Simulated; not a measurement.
# CH2 on Al(110), hollow start, 2x2 cell: photoemission fingerprints, part 2 of 5

Aim: how the adsorbate changes the work function, the valence spectrum and the core levels in CH2 on Al(110), hollow start, 2x2 cell.

DFT, PBE, plane-wave PAW, default files, scalar-relativistic.

So far, work function, upper face (eV): step 2 (the clean face) 3.95.

## 3. Relaxing the atoms

System of this step: Al20H2C. The cell holds 23 atoms: 2 H, 1 C and 20 Al. Cell: a = 8.080 Å, b = 5.713 Å, c = 22.483 Å, α = 90.0°, β = 90.0°, γ = 90.0°. It derives from Al. How the cell was made: adsorbate; added: CH2; site: hollow; coverage 0.25 monolayer; cell: 2x2; on one face. Regions: ad, 3 atoms (2 H and 1 C); L1, 4 atoms (4 Al); L2, 4 atoms (4 Al); L3, 4 atoms (4 Al); rest, 8 atoms (8 Al). Vacuum lies along c.

Levels and vacuum steps follow bond lengths, so the atoms are relaxed first. 12 atoms are held to stand for the bulk. A dipole correction cancels the field between unlike faces.

Input file input.yaml:

```yaml
crystal:
  lattice:
    - [8.08, 0.0, 0.0]
    - [0.0, 5.713422792, 0.0]
    - [0.0, 0.0, 22.483422792]
  atoms:
    - { symbol: H, position: [0.362135516, 0.25, 0.666420897] }
    - { symbol: H, position: [0.138974024, 0.25, 0.666420897] }
    - { symbol: C, position: [0.250568525, 0.25, 0.638845025] }
    - { symbol: Al, position: [0.0, 0.0, 0.587696229] }
    - { symbol: Al, position: [0.5, 0.0, 0.587696229] }
    - { symbol: Al, position: [0.0, 0.5, 0.587696229] }
    - { symbol: Al, position: [0.5, 0.5, 0.587696229] }
    - { symbol: Al, position: [0.25, 0.25, 0.524166947] }
    - { symbol: Al, position: [0.75, 0.25, 0.524166947] }
    - { symbol: Al, position: [0.25, 0.75, 0.524166947] }
    - { symbol: Al, position: [0.75, 0.75, 0.524166947] }
    - { symbol: Al, position: [0.0, 0.0, 0.460637666] }
    - { symbol: Al, position: [0.5, 0.0, 0.460637666] }
    - { symbol: Al, position: [0.0, 0.5, 0.460637666] }
    - { symbol: Al, position: [0.5, 0.5, 0.460637666] }
    - { symbol: Al, position: [0.25, 0.25, 0.397108384] }
    - { symbol: Al, position: [0.75, 0.25, 0.397108384] }
    - { symbol: Al, position: [0.25, 0.75, 0.397108384] }
    - { symbol: Al, position: [0.75, 0.75, 0.397108384] }
    - { symbol: Al, position: [0.0, 0.0, 0.333579103] }
    - { symbol: Al, position: [0.5, 0.0, 0.333579103] }
    - { symbol: Al, position: [0.0, 0.5, 0.333579103] }
    - { symbol: Al, position: [0.5, 0.5, 0.333579103] }
kpoints:
  mp_grid: { grid: [4, 6, 1] }
scf:
  occupations: { method: fermi_dirac, width: 0.05 }
  n_extra_bands: 17
hamiltonian:
  xc: pbe
  pseudopotentials: { kind: paw }
output:
  forces: true
  write_potential: true
  volumetric_format: []
efield:
  axis: 3
  dipole_correction: true
relax:
  f_tol: 0.03
  max_steps: 45
  constraints: [{ sites: [11, 12, 13, 14, 15, 16, 17, 18, 19, 20, 21, 22] }]
```

On the command line:

```console
dft run input.yaml --threads 4 --pin off --max-ram 12288MiB --backend cpu --events-out ev --progress --plain --runs-dir out
```

Numbers of over 12 decimals in the logs are rounded to 6 here.

The program printed:

```text
[...]
Crystal: 23 atoms, lattice volume = 1037.935 Å³
Basis set: ecut = 420 eV, 20367 PW (Γ), exchange–correlation on 120×80×320 points (8 copies of the dense FFT grid, shifted against one another)
Bands: 50, of which v1, the nominal top of the filled ones, is band 33 counted from 1 (32 counted from 0)
Symmetry: 2 space group operations
[...]
k-points: 12 of 24 (time reversal used)
[...]
SCF iter   1: F=—  HF=-11025.031287 eV  |F-HF|=—  |Δ(HF+E_count)|=         —  Δρ=1.94e-3  dr2=7.59e-2  ethr=1.77e-3  p=0.017 e·Å  D=2.97e-3 V/Å  ΔV_dip=-0.07 eV  dr2_dipole=5.21e-3  V_vac-E_F(+/−)=4.01/4.08 eV  ⟨swp⟩=8.6  Hψ=3638  notcnv=0  defer=7
[...]
SCF iter   6: F=-11025.027987 eV  HF=-11025.027987 eV  |F-HF|=7.06e-8  |Δ(HF+E_count)|=   1.44e-6  Δρ=3.32e-6  dr2=3.17e-7  ethr=8.29e-9  p=0.008 e·Å  D=1.37e-3 V/Å  ΔV_dip=-0.03 eV  dr2_dipole=1.18e-8  V_vac-E_F(+/−)=4.10/4.13 eV  ⟨swp⟩=11.2  Hψ=5118  notcnv=0
SCF 1 converged in 6 iterations: F = -11025.027987 eV  dr2 = 3.17e-7
[...]
relax step   1: F+E_penalty+E_count = -11025.02798729 eV  Δ(F+E_penalty+E_count) = +0.000e0 eV  max|allowed force component| = 1.868e0 eV/Å  Δτ_max = 0.0000 Å  (6 SCF iters, dr2 threshold 2.25e-5 eV, accepted)
[...]
SCF iter   5: F=-11025.405764 eV  HF=-11025.405761 eV  |F-HF|=3.60e-6  |Δ(HF+E_count)|=   3.77e-5  Δρ=1.93e-5  dr2=5.82e-6  ethr=1.04e-7  p=0.066 e·Å  D=1.16e-2 V/Å  ΔV_dip=-0.26 eV  dr2_dipole=1.65e-7  V_vac-E_F(+/−)=3.88/4.14 eV  ⟨swp⟩=12.2  Hψ=5567  notcnv=0
SCF 2 converged in 5 iterations: F = -11025.405764 eV  dr2 = 5.82e-6
[...]
relax step   2: F+E_penalty+E_count = -11025.40576442 eV  Δ(F+E_penalty+E_count) = -3.778e-1 eV  max|allowed force component| = 9.641e-1 eV/Å  Δτ_max = 0.1942 Å  (5 SCF iters, dr2 threshold 1.00e-4 eV, accepted)
[...]
SCF iter   5: F=-11025.480647 eV  HF=-11025.480644 eV  |F-HF|=2.59e-6  |Δ(HF+E_count)|=   1.43e-5  Δρ=1.10e-5  dr2=1.33e-6  ethr=8.70e-8  p=0.083 e·Å  D=1.45e-2 V/Å  ΔV_dip=-0.33 eV  dr2_dipole=2.69e-9  V_vac-E_F(+/−)=3.80/4.12 eV  ⟨swp⟩=13.7  Hψ=5780  notcnv=0
SCF 3 converged in 5 iterations: F = -11025.480647 eV  dr2 = 1.33e-6
[...]
relax step   3: F+E_penalty+E_count = -11025.48064680 eV  Δ(F+E_penalty+E_count) = -7.488e-2 eV  max|allowed force component| = 5.043e-1 eV/Å  Δτ_max = 0.1418 Å  (5 SCF iters, dr2 threshold 5.81e-5 eV, accepted)
[... from here on, the SCF cycles and remarks between the steps are left out ...]
relax step   4: F+E_penalty+E_count = -11025.52804755 eV  Δ(F+E_penalty+E_count) = -4.740e-2 eV  max|allowed force component| = 4.615e-1 eV/Å  Δτ_max = 0.0757 Å  (5 SCF iters, dr2 threshold 6.77e-5 eV, accepted)
relax step   5: F+E_penalty+E_count = -11025.71552982 eV  Δ(F+E_penalty+E_count) = -1.875e-1 eV  max|allowed force component| = 1.191e0 eV/Å  Δτ_max = 0.1951 Å  (5 SCF iters, dr2 threshold 5.83e-5 eV, accepted)
relax step   6: F+E_penalty+E_count = -11026.04489606 eV  Δ(F+E_penalty+E_count) = -3.294e-1 eV  max|allowed force component| = 1.484e0 eV/Å  Δτ_max = 0.1933 Å  (5 SCF iters, dr2 threshold 1.00e-4 eV, accepted)
relax step   7: F+E_penalty+E_count = -11026.39202544 eV  Δ(F+E_penalty+E_count) = -3.471e-1 eV  max|allowed force component| = 1.285e0 eV/Å  Δτ_max = 0.1929 Å  (5 SCF iters, dr2 threshold 1.00e-4 eV, accepted)
relax step   8: F+E_penalty+E_count = -11026.72722527 eV  Δ(F+E_penalty+E_count) = -3.352e-1 eV  max|allowed force component| = 6.047e-1 eV/Å  Δτ_max = 0.1949 Å  (5 SCF iters, dr2 threshold 1.00e-4 eV, accepted)
relax step   9: F+E_penalty+E_count = -11026.97367180 eV  Δ(F+E_penalty+E_count) = -2.464e-1 eV  max|allowed force component| = 6.508e-1 eV/Å  Δτ_max = 0.1942 Å  (5 SCF iters, dr2 threshold 8.10e-5 eV, accepted)
relax step  10: F+E_penalty+E_count = -11027.23580409 eV  Δ(F+E_penalty+E_count) = -2.621e-1 eV  max|allowed force component| = 7.729e-1 eV/Å  Δτ_max = 0.1951 Å  (5 SCF iters, dr2 threshold 9.38e-5 eV, accepted)
relax step  11: F+E_penalty+E_count = -11027.41920074 eV  Δ(F+E_penalty+E_count) = -1.834e-1 eV  max|allowed force component| = 9.111e-1 eV/Å  Δτ_max = 0.1946 Å  (5 SCF iters, dr2 threshold 1.00e-4 eV, accepted)
relax step  12: F+E_penalty+E_count = -11027.51901555 eV  Δ(F+E_penalty+E_count) = -9.981e-2 eV  max|allowed force component| = 3.964e-1 eV/Å  Δτ_max = 0.1947 Å  (5 SCF iters, dr2 threshold 1.00e-4 eV, accepted)
relax step  13: F+E_penalty+E_count = -11027.56917386 eV  Δ(F+E_penalty+E_count) = -5.016e-2 eV  max|allowed force component| = 2.986e-1 eV/Å  Δτ_max = 0.2000 Å  (5 SCF iters, dr2 threshold 2.97e-5 eV, accepted)
relax step  14: F+E_penalty+E_count = -11027.60282871 eV  Δ(F+E_penalty+E_count) = -3.365e-2 eV  max|allowed force component| = 1.522e-1 eV/Å  Δτ_max = 0.2000 Å  (5 SCF iters, dr2 threshold 1.69e-5 eV, accepted)
relax step  15: F+E_penalty+E_count = -11027.62268432 eV  Δ(F+E_penalty+E_count) = -1.986e-2 eV  max|allowed force component| = 9.101e-2 eV/Å  Δτ_max = 0.2000 Å  (5 SCF iters, dr2 threshold 6.02e-6 eV, accepted)
relax step  16: F+E_penalty+E_count = -11027.62984879 eV  Δ(F+E_penalty+E_count) = -7.164e-3 eV  max|allowed force component| = 1.214e-1 eV/Å  Δτ_max = 0.1756 Å  (5 SCF iters, dr2 threshold 2.15e-6 eV, accepted)
relax step  17: F+E_penalty+E_count = -11027.62787540 eV  Δ(F+E_penalty+E_count) = +1.973e-3 eV  max|allowed force component| = 1.550e-1 eV/Å  Δτ_max = 0.0521 Å  (4 SCF iters, dr2 threshold 5.27e-6 eV, rejected (line search))
relax step  18: F+E_penalty+E_count = -11027.63090537 eV  Δ(F+E_penalty+E_count) = -1.057e-3 eV  max|allowed force component| = 3.231e-2 eV/Å  Δτ_max = 0.0253 Å  (5 SCF iters, accepted)
SCF iter   1: F=—  HF=-11027.634038 eV  |F-HF|=—  |Δ(HF+E_count)|=         —  Δρ=1.67e-3  dr2=1.51e-2  ethr=1.46e-4  p=0.022 e·Å  D=3.76e-3 V/Å  ΔV_dip=-0.08 eV  dr2_dipole=6.27e-7  V_vac-E_F(+/−)=3.84/3.92 eV  ⟨swp⟩=2.8  Hψ=1355  notcnv=0  defer=46
[...]
SCF iter   6: F=-11027.631290 eV  HF=-11027.631290 eV  |F-HF|=2.46e-8  |Δ(HF+E_count)|=   1.58e-7  Δρ=6.75e-7  dr2=1.06e-8  ethr=1.52e-10  p=0.022 e·Å  D=3.76e-3 V/Å  ΔV_dip=-0.08 eV  dr2_dipole=3.54e-11  V_vac-E_F(+/−)=3.84/3.92 eV  ⟨swp⟩=10.7  Hψ=4083  notcnv=0
SCF 19 converged in 6 iterations: F = -11027.631290 eV  dr2 = 1.06e-8
relax step  19: F+E_penalty+E_count = -11027.63128969 eV  Δ(F+E_penalty+E_count) = -3.843e-4 eV  max|allowed force component| = 1.797e-2 eV/Å  Δτ_max = 0.0561 Å  (6 SCF iters, accepted)
NSCF: frozen V_eff on 12 k-points
the band table was solved once a step of the walk had ended and its energy, with any forces and stress, was formed, with the checks that follow a solve (4406 applications of the Hamiltonian). They found nothing against the state; the energy, forces and stress were not computed again (output.eigenvalues in the input reference)
[...]
SCF converged after 6 iterations
Free energy (F): -11027.631290 eV
[...]
Internal energy: -11027.557203 eV  (E = F + TS)
E sigma→0 (E₀):  -11027.594246 eV
Entropy (-TS):   -0.074086 eV (-3.221 meV/atom)
Fermi energy:    0.092480 eV
Dipole field:    D = 0.003760 V/Å  (p = 0.021565 e·Å, saw-weighted, corrected)
Work function:   Φ+ = 3.8383 eV   Φ− = 3.9228 eV
[...]
--- Forces (eV/Å), atoms counted from 1 ---
  atom   1  H     -0.01730090     0.00000000    -0.01112950
  atom   2  H      0.01642303     0.00000000    -0.01081645
  atom   3  C     -0.00104669     0.00000000     0.01797499
  atom   4  Al     0.00097728     0.00115518    -0.00070062
  atom   5  Al     0.00176168     0.00270625     0.00197685
  atom   6  Al     0.00097728    -0.00115518    -0.00070062
  atom   7  Al     0.00176168    -0.00270625     0.00197685
  atom   8  Al    -0.00035445     0.00000000     0.00099064
  atom   9  Al     0.00008166     0.00000000    -0.00019862
  atom  10  Al    -0.00044923     0.00000000     0.00056085
  atom  11  Al    -0.00093010     0.00000000    -0.00159464
  atom  12  Al    -0.00088790    -0.09949943    -0.22840164
  atom  13  Al     0.00008880    -0.02587358    -0.00981804
  atom  14  Al    -0.00088790     0.09949943    -0.22840164
  atom  15  Al     0.00008880     0.02587358    -0.00981804
  atom  16  Al    -0.01435288     0.00000000    -0.18296434
  atom  17  Al     0.01442921     0.00000000    -0.18280287
  atom  18  Al     0.00797724     0.00000000    -0.10476075
  atom  19  Al    -0.00786568     0.00000000    -0.10394703
  atom  20  Al    -0.00018108     0.03903155     0.31678914
  atom  21  Al    -0.00006445    -0.03712385     0.20949823
  atom  22  Al    -0.00018108    -0.03903155     0.31678914
  atom  23  Al    -0.00006445     0.03712385     0.20949823
  max |Σ_I F_I| component: 1.52e-7 eV/Å
--- Band table (eV; the first three rows and the last of 12) ---
  k-point 0: bands = [... 29 lower, -1.0788, -1.0082, -0.7563, -0.6822, 0.1309, 0.3470, 0.4818, 0.7902, ... 13 higher]
  k-point 1: bands = [... 29 lower, -0.6825, -0.6780, -0.4602, -0.4393, -0.2185, 0.1756, 0.3082, 0.4467, ... 13 higher]
  k-point 2: bands = [... 29 lower, -0.5964, -0.4656, -0.4410, -0.2880, -0.0947, 0.5756, 0.8091, 0.9116, ... 13 higher]
  k-point 11: bands = [... 29 lower, -0.5561, -0.4881, -0.1991, -0.1045, -0.0079, 0.0353, 1.0663, 1.2735, ... 13 higher]
--- Relaxed structure (19 steps of the walk, 18 accepted, 0 SCFs on fresh bases) ---
  F+E_penalty+E_count = -11027.63128969 eV   max|allowed force component| = 1.797e-2 eV/Å
  atoms:
    - { symbol: H, position: [0.611892, 0.25, 0.671321] }
    - { symbol: H, position: [0.388748, 0.25, 0.671469] }
    - { symbol: C, position: [0.500174, 0.25, 0.643179] }
    - { symbol: Al, position: [-4.509910332378988e-5, 0.00122171, 0.583155] }
    - { symbol: Al, position: [0.499884, -0.014629, 0.585813] }
    - { symbol: Al, position: [-4.509910332378988e-5, 0.498778, 0.583155] }
    - { symbol: Al, position: [0.499884, 0.514629, 0.585813] }
    - { symbol: Al, position: [0.248267, 0.25, 0.521170] }
    - { symbol: Al, position: [0.751689, 0.25, 0.521179] }
    - { symbol: Al, position: [0.250302, 0.750000, 0.526142] }
    - { symbol: Al, position: [0.749618, 0.750000, 0.526180] }
    - { symbol: Al, position: [0.0, 0.0, 0.460638] }
    - { symbol: Al, position: [0.500000, 0.0, 0.460638] }
    - { symbol: Al, position: [0.0, 0.5, 0.460638] }
    - { symbol: Al, position: [0.500000, 0.5, 0.460638] }
    - { symbol: Al, position: [0.250000, 0.25, 0.397108384] }
    - { symbol: Al, position: [0.750000, 0.25, 0.397108384] }
    - { symbol: Al, position: [0.250000, 0.750000, 0.397108384] }
    - { symbol: Al, position: [0.750000, 0.750000, 0.397108384] }
    - { symbol: Al, position: [0.0, 0.0, 0.333579103] }
    - { symbol: Al, position: [0.500000, 0.0, 0.333579103] }
    - { symbol: Al, position: [0.0, 0.5, 0.333579103] }
    - { symbol: Al, position: [0.500000, 0.5, 0.333579103] }
```

It took 2.1 min on 4 threads of AMD EPYC 9R14 (Zen 4), shared host; peak memory 1.7 GiB; 8 min of CPU time.

Step by step:

| step | energy less that of the first step (eV) | largest force component (eV/Å) |
| --- | --- | --- |
| 1 | 0.0000 | 1.8680 |
| 2 | -0.3778 | 0.9641 |
| 3 | -0.4527 | 0.5043 |
| 4 | -0.5001 | 0.4615 |
| 5 | -0.6875 | 1.1913 |
| 6 | -1.0169 | 1.4841 |
| 7 | -1.3640 | 1.2852 |
| 8 | -1.6992 | 0.6047 |
| 9 | -1.9457 | 0.6508 |
| 10 | -2.2078 | 0.7729 |
| 11 | -2.3912 | 0.9111 |
| 12 | -2.4910 | 0.3964 |
| 13 | -2.5412 | 0.2986 |
| 14 | -2.5748 | 0.1522 |
| 15 | -2.5947 | 0.0910 |
| 16 | -2.6019 | 0.1214 |
| 17 | -2.5999 | 0.1550 |
| 18 | -2.6029 | 0.0323 |
| 19 | -2.6033 | 0.0180 |

Relaxation step 17 was tried and not accepted.

Forces are held to the 2 operations that the run works with; a distortion that breaks them can't arise in this run.

The atoms that moved most (Å):

| atom | dx | dy | dz | length |
| --- | --- | --- | --- | --- |
| H2 | 2.018 | 0.000 | 0.113 | 2.021 |
| H1 | 2.018 | 0.000 | 0.110 | 2.021 |
| C3 | 2.017 | 0.000 | 0.097 | 2.019 |
| Al4 | 0.000 | 0.007 | -0.102 | 0.102 |
| Al6 | 0.000 | -0.007 | -0.102 | 0.102 |
| Al7 | -0.001 | 0.084 | -0.042 | 0.094 |
| Al5 | -0.001 | -0.084 | -0.042 | 0.094 |
| Al8 | -0.014 | 0.000 | -0.067 | 0.069 |

Numbers from this step:

- free energy: -11027.6313 eV
- energy at zero smearing: -11027.5942 eV
- smearing term TS: 0.07409 eV
- Fermi energy: 0.09248 eV
- symmetry operations: 2
- work function, upper face: 3.838 eV
- work function, lower face: 3.923 eV

The relaxation ends 113 meV an atom lower, with a largest force component of 0.018 eV/Å on the free atoms. For the work function, upper face, step 2 gave 3.95 eV; this run, with 23 atoms, gives 3.84 eV (-3 %).

(Part 2 of 5 ends here.)

[Logs are printed without paths, hosts, clocks, repeated set-up lines and the standing remarks that a program may print on its own settings, such as how far it seeks lower states.]

[Hosts, paths, dates, database ids (printed as entryN), source tags and the programs' standing remarks are cut or masked in the printed files.]

[Maps of the electrostatic potential energy from the program leave out the sawtooth potential of an applied field or a dipole correction, so their vacuum need not be flat; work functions include it.]
